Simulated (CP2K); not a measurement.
# Core excitations of methyl formate

Aim: the absorption lines of gas-phase methyl formate (C K and O K edges), atom by atom, and how they depend on functional, basis and the core-level correction.

Program: CP2K 2026.2. Level of theory: linear-response TDDFT with core-valence separation, all-electron GAPW. Results are calculated unless marked as measured.

Report form: the programs' logs are mostly left out.

## 1. The structure

Bond lengths: C1–O2 1.428 Å, O2–C3 1.356 Å, C3–O4 1.220 Å, C1–H5 1.095 Å, C1–H6 1.093 Å, C1–H7 1.095 Å, C3–H8 1.101 Å. Angles: C1–O2–C3 113.8°, O2–C1–H5 110.5°, O2–C1–H6 108.1°, O2–C1–H7 110.5°, H5–C1–H6 108.4°, H5–C1–H7 110.8°, H6–C1–H7 108.5°, O2–C3–O4 126.7°, O2–C3–H8 109.0°, O4–C3–H8 124.4°.

## 2. Relaxing the start structure

The start structure is a rough guess, built from the bonding pattern.

Input file run.inp:

```
&GLOBAL
  PROJECT mol
  RUN_TYPE GEO_OPT
  PRINT_LEVEL LOW
  PREFERRED_DIAG_LIBRARY SCALAPACK
&END GLOBAL
&MOTION
  &GEO_OPT
    OPTIMIZER BFGS
    MAX_ITER 60
    MAX_FORCE 6.0E-4
    MAX_DR 6.0E-3
    RMS_DR 3.0E-3
  &END GEO_OPT
&END MOTION
&FORCE_EVAL
  &DFT
    BASIS_SET_FILE_NAME BASIS_MOLOPT_UZH
    POTENTIAL_FILE_NAME POTENTIAL_UZH
    CHARGE 0
    &MGRID
      CUTOFF 320
      REL_CUTOFF 40
    &END MGRID
    &SCF
      EPS_SCF 1.0E-6
      MAX_SCF 60
    &END SCF
    &XC
      &XC_FUNCTIONAL PBE
      &END XC_FUNCTIONAL
    &END XC
  &END DFT
  &SUBSYS
    &CELL
      ABC 12 12 12
      PERIODIC XYZ
    &END CELL
    &TOPOLOGY
      &CENTER_COORDINATES
      &END CENTER_COORDINATES
    &END TOPOLOGY
    &COORD
      C    -1.004100   -0.182700    0.061800
      O     0.304400   -0.729200    0.230400
      C     1.302500    0.144500   -0.050800
      O     1.176800    1.301500   -0.417600
      H    -1.162800    0.118800   -0.978400
      H    -1.731100   -0.960400    0.311400
      H    -1.156300    0.663900    0.738700
      H     2.270600   -0.356400    0.104600
    &END COORD
    &KIND C
      BASIS_SET TZV2P-MOLOPT-PBE-GTH-q4
      POTENTIAL GTH-PBE-q4
    &END KIND
    &KIND O
      BASIS_SET TZV2P-MOLOPT-PBE-GTH-q6
      POTENTIAL GTH-PBE-q6
    &END KIND
    &KIND H
      BASIS_SET TZV2P-MOLOPT-PBE-GTH-q1
      POTENTIAL GTH-PBE-q1
    &END KIND
  &END SUBSYS
&END FORCE_EVAL
```

Command:

```sh
> OMP_NUM_THREADS=2 cp2k.psmp -i run.inp -o run.out
```

Elapsed: 2.9 min, on 2 threads of Arm Neoverse V2, shared host; peak memory 0.98 GiB.

The optimisation converged. Bond lengths (Å): C1–O2 1.456, O2–C3 1.359, C3–O4 1.216, C–H 1.093 to 1.106.

## 3. C K edge, PBEh(45%), aug-cc-pVDZ

One atom of each bonding pattern is excited: C1 (bonded to O and 3 H) and C3 (bonded to 2 O and H).

Input file run.inp:

```
&GLOBAL
  PROJECT mol
  RUN_TYPE ENERGY
  PRINT_LEVEL LOW
  PREFERRED_DIAG_LIBRARY SCALAPACK
&END GLOBAL
&FORCE_EVAL
  &DFT
    BASIS_SET_FILE_NAME EMSL_BASIS_SETS
    POTENTIAL_FILE_NAME POTENTIAL
    AUTO_BASIS RI_XAS MEDIUM
    CHARGE 0
    &MGRID
      CUTOFF 300
      REL_CUTOFF 50
      NGRIDS 5
    &END MGRID
    &QS
      METHOD GAPW
    &END QS
    &POISSON
      PERIODIC NONE
      PSOLVER WAVELET
    &END POISSON
    &SCF
      SCF_GUESS ATOMIC
      EPS_SCF 1.0E-07
      MAX_SCF 60
    &END SCF
    &XC
      &XC_FUNCTIONAL
        &HYB_GGA_XC_PBEH
          _BETA 0.45
        &END HYB_GGA_XC_PBEH
      &END XC_FUNCTIONAL
      &HF
        FRACTION 0.45
        &MEMORY
          MAX_MEMORY 3000
        &END MEMORY
      &END HF
    &END XC
    &XAS_TDP
      &DONOR_STATES
        DEFINE_EXCITED BY_INDEX
        ATOM_LIST 1 3
        STATE_TYPES 1s 1s
        N_SEARCH 4
        LOCALIZE
      &END DONOR_STATES
      TAMM_DANCOFF T
      N_EXCITED 30
      GRID C 150 200
      &KERNEL
        RI_REGION 3
        &XC_FUNCTIONAL
          &HYB_GGA_XC_PBEH
            _BETA 0.45
          &END HYB_GGA_XC_PBEH
        &END XC_FUNCTIONAL
        &EXACT_EXCHANGE
          FRACTION 0.45
        &END EXACT_EXCHANGE
      &END KERNEL
    &END XAS_TDP
    &LOCALIZE
    &END LOCALIZE
  &END DFT
  &SUBSYS
    &CELL
      ABC 12 12 12
      PERIODIC NONE
    &END CELL
    &TOPOLOGY
      &CENTER_COORDINATES
      &END CENTER_COORDINATES
    &END TOPOLOGY
    &COORD
      C    -1.029518   -0.175173    0.063393
      O     0.307381   -0.729656    0.217632
      C     1.314241    0.141008   -0.056006
      O     1.190226    1.301118   -0.399999
      H    -1.186376    0.149592   -0.972300
      H    -1.711083   -0.987966    0.326272
      H    -1.163470    0.682105    0.734902
      H     2.278598   -0.381028    0.086106
    &END COORD
    &KIND C
      BASIS_SET aug-cc-pVDZ
      POTENTIAL ALL
    &END KIND
    &KIND O
      BASIS_SET aug-cc-pVDZ
      POTENTIAL ALL
    &END KIND
    &KIND H
      BASIS_SET aug-cc-pVDZ
      POTENTIAL ALL
    &END KIND
  &END SUBSYS
&END FORCE_EVAL
```

It took 39 s on 2 threads; peak memory 1.2 GiB; 66 s of CPU time.

128 basis functions. The leading line of an atom is its first one with 35 % of the strongest within 2.5 eV of its lowest line over the strength cut. The first lines with a strength over 0.0015, states within 0.01 eV together:

```csv
atom,energy (eV),states,"strength, one atom"
C1 (bonded to O and 3 H),284.92,1,0.0468
,285.54,1,0.0029
,286.20,1,0.0259
,286.40,1,0.0217
,286.88,1,0.0033
,287.98,1,0.0127
,287.99,1,0.0076
C3 (bonded to 2 O and H),283.27,1,0.0745
,287.82,1,0.0167
,288.96,1,0.0071
,289.21,1,0.0034
,290.16,1,0.0028
,290.65,1,0.0156
,291.36,1,0.0266
```

On this uncorrected scale the thresholds (GW2X ionisation energy less its shift, from the run below) lie at C1 287.6 and C3 289.9 eV; lines above them are discretised continuum.

Broadened with Gaussians of full width 0.5 eV, alike atoms added (oscillator strength per eV; rows of zeros left out):

```csv
E (eV),sum,C1,C3
282.75,0.008,0.000,0.008
283.00,0.064,0.000,0.064
283.25,0.139,0.000,0.139
283.50,0.076,0.000,0.076
283.75,0.011,0.000,0.011
284.25,0.001,0.001,0.000
284.50,0.013,0.013,0.000
284.75,0.064,0.064,0.000
285.00,0.081,0.081,0.000
285.25,0.028,0.028,0.000
285.50,0.008,0.008,0.000
285.75,0.009,0.009,0.000
286.00,0.038,0.038,0.000
286.25,0.079,0.079,0.000
286.50,0.056,0.056,0.000
286.75,0.018,0.018,0.000
287.00,0.006,0.006,0.000
287.25,0.002,0.002,0.001
287.50,0.014,0.004,0.010
287.75,0.058,0.028,0.030
288.00,0.078,0.056,0.022
288.25,0.039,0.034,0.005
288.50,0.035,0.031,0.004
288.75,0.065,0.054,0.010
289.00,0.055,0.037,0.017
289.25,0.020,0.008,0.012
289.50,0.004,0.001,0.003
289.75,0.003,0.001,0.002
290.00,0.007,0.000,0.007
290.25,0.012,0.000,0.012
290.50,0.026,0.001,0.025
290.75,0.029,0.002,0.027
291.00,0.023,0.002,0.021
291.25,0.048,0.002,0.046
291.50,0.048,0.001,0.047
291.75,0.026,0.002,0.024
292.00,0.021,0.008,0.012
292.25,0.027,0.015,0.012
292.50,0.024,0.011,0.013
292.75,0.014,0.007,0.006
293.00,0.011,0.008,0.003
293.25,0.013,0.010,0.003
293.50,0.027,0.010,0.017
293.75,0.046,0.018,0.028
294.00,0.036,0.017,0.019
294.25,0.032,0.019,0.013
294.50,0.031,0.018,0.013
294.75,0.028,0.011,0.017
295.00,0.025,0.014,0.010
```

## 4. GW2X correction, C K edge

Changed: GW2X switched on. The orbitals of the earlier run with this functional and basis are copied in, so most of the SCF is skipped.

Edit run.inp of step 3 so:

```diff
@@ -25,3 +25,3 @@
     &SCF
-      SCF_GUESS ATOMIC
+      SCF_GUESS RESTART
       EPS_SCF 1.0E-07
@@ -64,2 +64,4 @@
       &END KERNEL
+      &GW2X
+      &END GW2X
     &END XAS_TDP
```

Wall time 14 s (2 threads); peak memory 1.2 GiB.

The closing ENERGY line (-227.806 Ha) differs from the SCF total energy (-228.847 Ha); it is printed after the GW2X step and isn't used here.

Against PBEh(45%) in aug-cc-pVDZ, the leading lines move by +6.75 eV (C1, to 291.67) and +7.10 eV (C3, to 290.37).

```csv
atom,GW2X shift (eV),core ionisation energy (eV),leading line (eV),term value (eV)
C1,6.75,294.34,291.67,2.67
C3,7.10,296.97,290.37,6.60
```

## 5. O K edge, PBEh(45%), aug-cc-pVDZ

One atom of each bonding pattern is excited: O2 (bonded to 2 C) and O4 (bonded to C).

Edit run.inp of step 4 so:

```diff
@@ -45,3 +45,3 @@
         DEFINE_EXCITED BY_INDEX
-        ATOM_LIST 1 3
+        ATOM_LIST 2 4
         STATE_TYPES 1s 1s
@@ -52,3 +52,3 @@
       N_EXCITED 30
-      GRID C 150 200
+      GRID O 150 200
       &KERNEL
@@ -64,4 +64,2 @@
       &END KERNEL
-      &GW2X
-      &END GW2X
     &END XAS_TDP
```

It took 13 s on 2 threads; peak memory 1.2 GiB.

128 basis functions. The leading line of an atom is its first one with 35 % of the strongest within 2.5 eV of its lowest line over the strength cut. The first lines with a strength over 0.0015, states within 0.01 eV together:

```csv
atom,energy (eV),states,"strength, one atom"
O2 (bonded to 2 C),530.64,1,0.0192
,532.42,1,0.0283
,533.59,1,0.0045
,534.82,1,0.0201
,535.07,1,0.0084
,535.65,1,0.0018
,535.80,1,0.0107
O4 (bonded to C),527.37,1,0.0414
,532.61,1,0.0028
,532.75,1,0.0016
,533.37,1,0.0021
,534.44,1,0.0077
,534.64,1,0.0027
,534.72,1,0.0035
```

On this uncorrected scale the thresholds (GW2X ionisation energy less its shift, from the run below) lie at O2 534.7 and O4 533.2 eV; lines above them are discretised continuum.

Broadened with Gaussians of full width 0.5 eV, alike atoms added (oscillator strength per eV; rows of zeros left out):

```csv
E (eV),sum,O2,O4
526.75,0.001,0.000,0.001
527.00,0.017,0.000,0.017
527.25,0.065,0.000,0.065
527.50,0.065,0.000,0.065
527.75,0.016,0.000,0.016
528.00,0.001,0.000,0.001
530.25,0.007,0.007,0.000
530.50,0.029,0.029,0.000
530.75,0.031,0.031,0.000
531.00,0.009,0.009,0.000
531.25,0.001,0.001,0.000
531.50,0.001,0.000,0.001
531.75,0.001,0.000,0.001
532.00,0.009,0.008,0.001
532.25,0.041,0.039,0.003
532.50,0.056,0.049,0.007
532.75,0.025,0.017,0.008
533.00,0.007,0.003,0.003
533.25,0.007,0.003,0.004
533.50,0.011,0.008,0.003
533.75,0.008,0.007,0.001
534.00,0.005,0.003,0.002
534.25,0.015,0.003,0.012
534.50,0.037,0.013,0.024
534.75,0.059,0.041,0.018
535.00,0.048,0.042,0.006
535.25,0.023,0.019,0.003
535.50,0.024,0.013,0.010
535.75,0.040,0.023,0.016
536.00,0.034,0.017,0.017
536.25,0.025,0.008,0.018
536.50,0.014,0.005,0.009
536.75,0.017,0.010,0.007
537.00,0.027,0.017,0.010
537.25,0.031,0.010,0.021
537.50,0.027,0.003,0.024
537.75,0.021,0.006,0.015
538.00,0.018,0.014,0.004
538.25,0.027,0.026,0.001
538.50,0.023,0.021,0.001
538.75,0.008,0.007,0.001
539.00,0.006,0.005,0.001
539.25,0.007,0.006,0.002
539.50,0.006,0.004,0.002
539.75,0.006,0.003,0.004
540.00,0.021,0.008,0.012
540.25,0.029,0.014,0.015
540.50,0.015,0.008,0.007
540.75,0.005,0.002,0.003
541.00,0.012,0.001,0.011
```

## 6. GW2X correction, O K edge

Changed: GW2X switched on. The orbitals of the earlier run with this functional and basis are copied in, so most of the SCF is skipped.

Edit run.inp of step 5 so:

```diff
@@ -64,2 +64,4 @@
       &END KERNEL
+      &GW2X
+      &END GW2X
     &END XAS_TDP
```

Run time: 14 s. Hardware: 2 threads; peak memory 1.2 GiB; 23 s of CPU time.

The closing ENERGY line (-227.806 Ha) differs from the SCF total energy (-228.847 Ha); it is printed after the GW2X step and isn't used here.

Against PBEh(45%) in aug-cc-pVDZ, the leading lines move by +4.68 eV (O2, to 535.32) and +4.99 eV (O4, to 532.36).

```csv
atom,GW2X shift (eV),core ionisation energy (eV),leading line (eV),term value (eV)
O2,4.68,539.40,535.32,4.08
O4,4.98,538.17,532.36,5.81
```

## 7. Another functional, C K edge

Changed: functional from PBEh(45%) to PBE0.

Edit run.inp of step 3 so:

```diff
@@ -32,3 +32,2 @@
         &HYB_GGA_XC_PBEH
-          _BETA 0.45
         &END HYB_GGA_XC_PBEH
@@ -36,3 +35,3 @@
       &HF
-        FRACTION 0.45
+        FRACTION 0.25
         &MEMORY
@@ -57,3 +56,2 @@
           &HYB_GGA_XC_PBEH
-            _BETA 0.45
           &END HYB_GGA_XC_PBEH
@@ -61,3 +59,3 @@
         &EXACT_EXCHANGE
-          FRACTION 0.45
+          FRACTION 0.25
         &END EXACT_EXCHANGE
```

Run time: 38 s. Hardware: 2 threads; peak memory 1.3 GiB; 64 s of CPU time.

Against PBEh(45%) in aug-cc-pVDZ, the leading lines move by -5.98 eV (C1, to 278.94) and -4.96 eV (C3, to 278.31); the strength of C1's goes from 0.0468 to 0.0065, so the two may not be the same state. The next line of C1 over the strength cut lies 0.32 eV higher, against 0.62.

## 8. Another functional, O K edge

Changed: functional from PBEh(45%) to PBE.

Edit run.inp of step 5 so:

```diff
@@ -25,3 +25,3 @@
     &SCF
-      SCF_GUESS RESTART
+      SCF_GUESS ATOMIC
       EPS_SCF 1.0E-07
@@ -31,12 +31,5 @@
       &XC_FUNCTIONAL
-        &HYB_GGA_XC_PBEH
-          _BETA 0.45
-        &END HYB_GGA_XC_PBEH
+        &PBE
+        &END PBE
       &END XC_FUNCTIONAL
-      &HF
-        FRACTION 0.45
-        &MEMORY
-          MAX_MEMORY 3000
-        &END MEMORY
-      &END HF
     &END XC
@@ -56,9 +49,5 @@
         &XC_FUNCTIONAL
-          &HYB_GGA_XC_PBEH
-            _BETA 0.45
-          &END HYB_GGA_XC_PBEH
+          &PBE
+          &END PBE
         &END XC_FUNCTIONAL
-        &EXACT_EXCHANGE
-          FRACTION 0.45
-        &END EXACT_EXCHANGE
       &END KERNEL
```

It took 30 s on 2 threads; peak memory 0.95 GiB; 49 s of CPU time.

Against PBEh(45%) in aug-cc-pVDZ, the leading lines move by -19.40 eV (O2, to 511.24) and -17.54 eV (O4, to 509.83); the strength of O2's goes from 0.0192 to 0.0121. The next line of O2 over the strength cut lies 1.97 eV higher, against 1.78.

## 9. Another basis, C K edge

Changed: basis from aug-cc-pVDZ to pc-2.

Edit run.inp of step 3 so:

```diff
@@ -88,3 +88,3 @@
     &KIND C
-      BASIS_SET aug-cc-pVDZ
+      BASIS_SET pc-2
       POTENTIAL ALL
@@ -92,3 +92,3 @@
     &KIND O
-      BASIS_SET aug-cc-pVDZ
+      BASIS_SET pc-2
       POTENTIAL ALL
@@ -96,3 +96,3 @@
     &KIND H
-      BASIS_SET aug-cc-pVDZ
+      BASIS_SET pc-2
       POTENTIAL ALL
```

The job ended after 44 s (2 threads; peak memory 1.6 GiB; 76 s of CPU time).

Against PBEh(45%) in aug-cc-pVDZ, the leading lines move by -0.20 eV (C1, to 284.72) and -0.25 eV (C3, to 283.02); the strength of C1's goes from 0.0468 to 0.0527.

```csv
atom,energy (eV),states,"strength, one atom"
C1 (bonded to O and 3 H),284.72,1,0.0527
,285.32,1,0.0029
,286.18,1,0.0371
,286.51,1,0.0376
C3 (bonded to 2 O and H),283.02,1,0.0787
,287.88,1,0.0245
,288.82,1,0.0046
,289.26,1,0.0116
```

## 10. Another basis, O K edge

Changed: basis from aug-cc-pVDZ to pc-2. The orbitals of the earlier run with this functional and basis are copied in, so most of the SCF is skipped.

Edit run.inp of step 5 so:

```diff
@@ -88,3 +88,3 @@
     &KIND C
-      BASIS_SET aug-cc-pVDZ
+      BASIS_SET pc-2
       POTENTIAL ALL
@@ -92,3 +92,3 @@
     &KIND O
-      BASIS_SET aug-cc-pVDZ
+      BASIS_SET pc-2
       POTENTIAL ALL
@@ -96,3 +96,3 @@
     &KIND H
-      BASIS_SET aug-cc-pVDZ
+      BASIS_SET pc-2
       POTENTIAL ALL
```

It took 18 s on 2 threads; peak memory 1.6 GiB; 32 s of CPU time.

Against PBEh(45%) in aug-cc-pVDZ, the leading lines move by -0.52 eV (O2, to 530.12) and -0.60 eV (O4, to 526.77); the strength of O2's goes from 0.0192 to 0.0200. The next line of O2 over the strength cut lies 1.83 eV higher, against 1.78.

```csv
atom,energy (eV),states,"strength, one atom"
O2 (bonded to 2 C),530.12,1,0.0200
,531.95,1,0.0326
,533.54,1,0.0103
,534.48,1,0.0021
O4 (bonded to C),526.77,1,0.0435
,531.79,1,0.0021
,532.24,1,0.0025
,532.90,1,0.0043
```

## 11. Full TDDFT, C K edge

Changed: the Tamm–Dancoff approximation dropped. The orbitals of the earlier run with this functional and basis are copied in, so most of the SCF is skipped.

Edit run.inp of step 3 so:

```diff
@@ -25,3 +25,3 @@
     &SCF
-      SCF_GUESS ATOMIC
+      SCF_GUESS RESTART
       EPS_SCF 1.0E-07
@@ -50,3 +50,3 @@
       &END DONOR_STATES
-      TAMM_DANCOFF T
+      TAMM_DANCOFF F
       N_EXCITED 30
```

Elapsed: 13 s, on 2 threads; peak memory 1.2 GiB.

Against PBEh(45%) in aug-cc-pVDZ, the leading lines move by 0.00 eV (C1, to 284.92) and -0.01 eV (C3, to 283.26).

## 12. The C K edge level by level

```csv
level,exact exchange (%),C1 (eV),C3 (eV)
PBE0,25,278.94,278.31
PBEh(45%),45,284.92,283.27
PBEh(45%) + GW2X,45,291.67,290.37
```

Leading lines.

## 13. The O K edge level by level

```csv
level,exact exchange (%),O2 (eV),O4 (eV)
PBE,0,511.24,509.83
PBEh(45%),45,530.64,527.37
PBEh(45%) + GW2X,45,535.32,532.36
```

Leading lines.

## 14. What came out

```yaml
c_1s_ionisation_energy_pbeh_45_gw2x: C1 294.34 and C3 296.97 eV
o_1s_ionisation_energy_pbeh_45_gw2x: O2 539.40 and O4 538.17 eV
c_k_edge_leading_lines_pbeh_45_gw2x: C1 291.67 eV and C3 290.37 eV
o_k_edge_leading_lines_pbeh_45_gw2x: O2 535.32 eV and O4 532.36 eV
```

What this shows: At the C K edge the leading line of C1 moves from 278.9 eV (PBE0) to 284.9 eV (PBEh(45%)); with GW2X it lies at 291.7 eV (PBEh(45%)). At PBEh(45%) + GW2X the leading lines run from C3 (bonded to 2 O and H) to C1 (bonded to O and 3 H) over 1.30 eV. At the O K edge the leading line of O2 moves from 511.2 eV (PBE) to 530.6 eV (PBEh(45%)); with GW2X it lies at 535.3 eV (PBEh(45%)). At PBEh(45%) + GW2X the leading lines run from O4 (bonded to C) to O2 (bonded to 2 C) over 2.96 eV. Lines are vertical, at one geometry, with no vibrational structure. GW2X ionisation energies and lines can be off by 1 to 2 eV either way, and a good line position may hide errors that cancel. These values hold no scalar relativity, about 0.1 eV for C 1s. Rydberg lines, and the discretised continuum above threshold, depend on the basis and the box.

[Logs are printed without paths, hosts, clocks, repeated set-up lines and the standing remarks that a program may print on its own settings, such as how far it seeks lower states.]

[Hosts, paths, dates, database ids (printed as entryN), source tags and the programs' standing remarks are cut or masked in the printed files.]
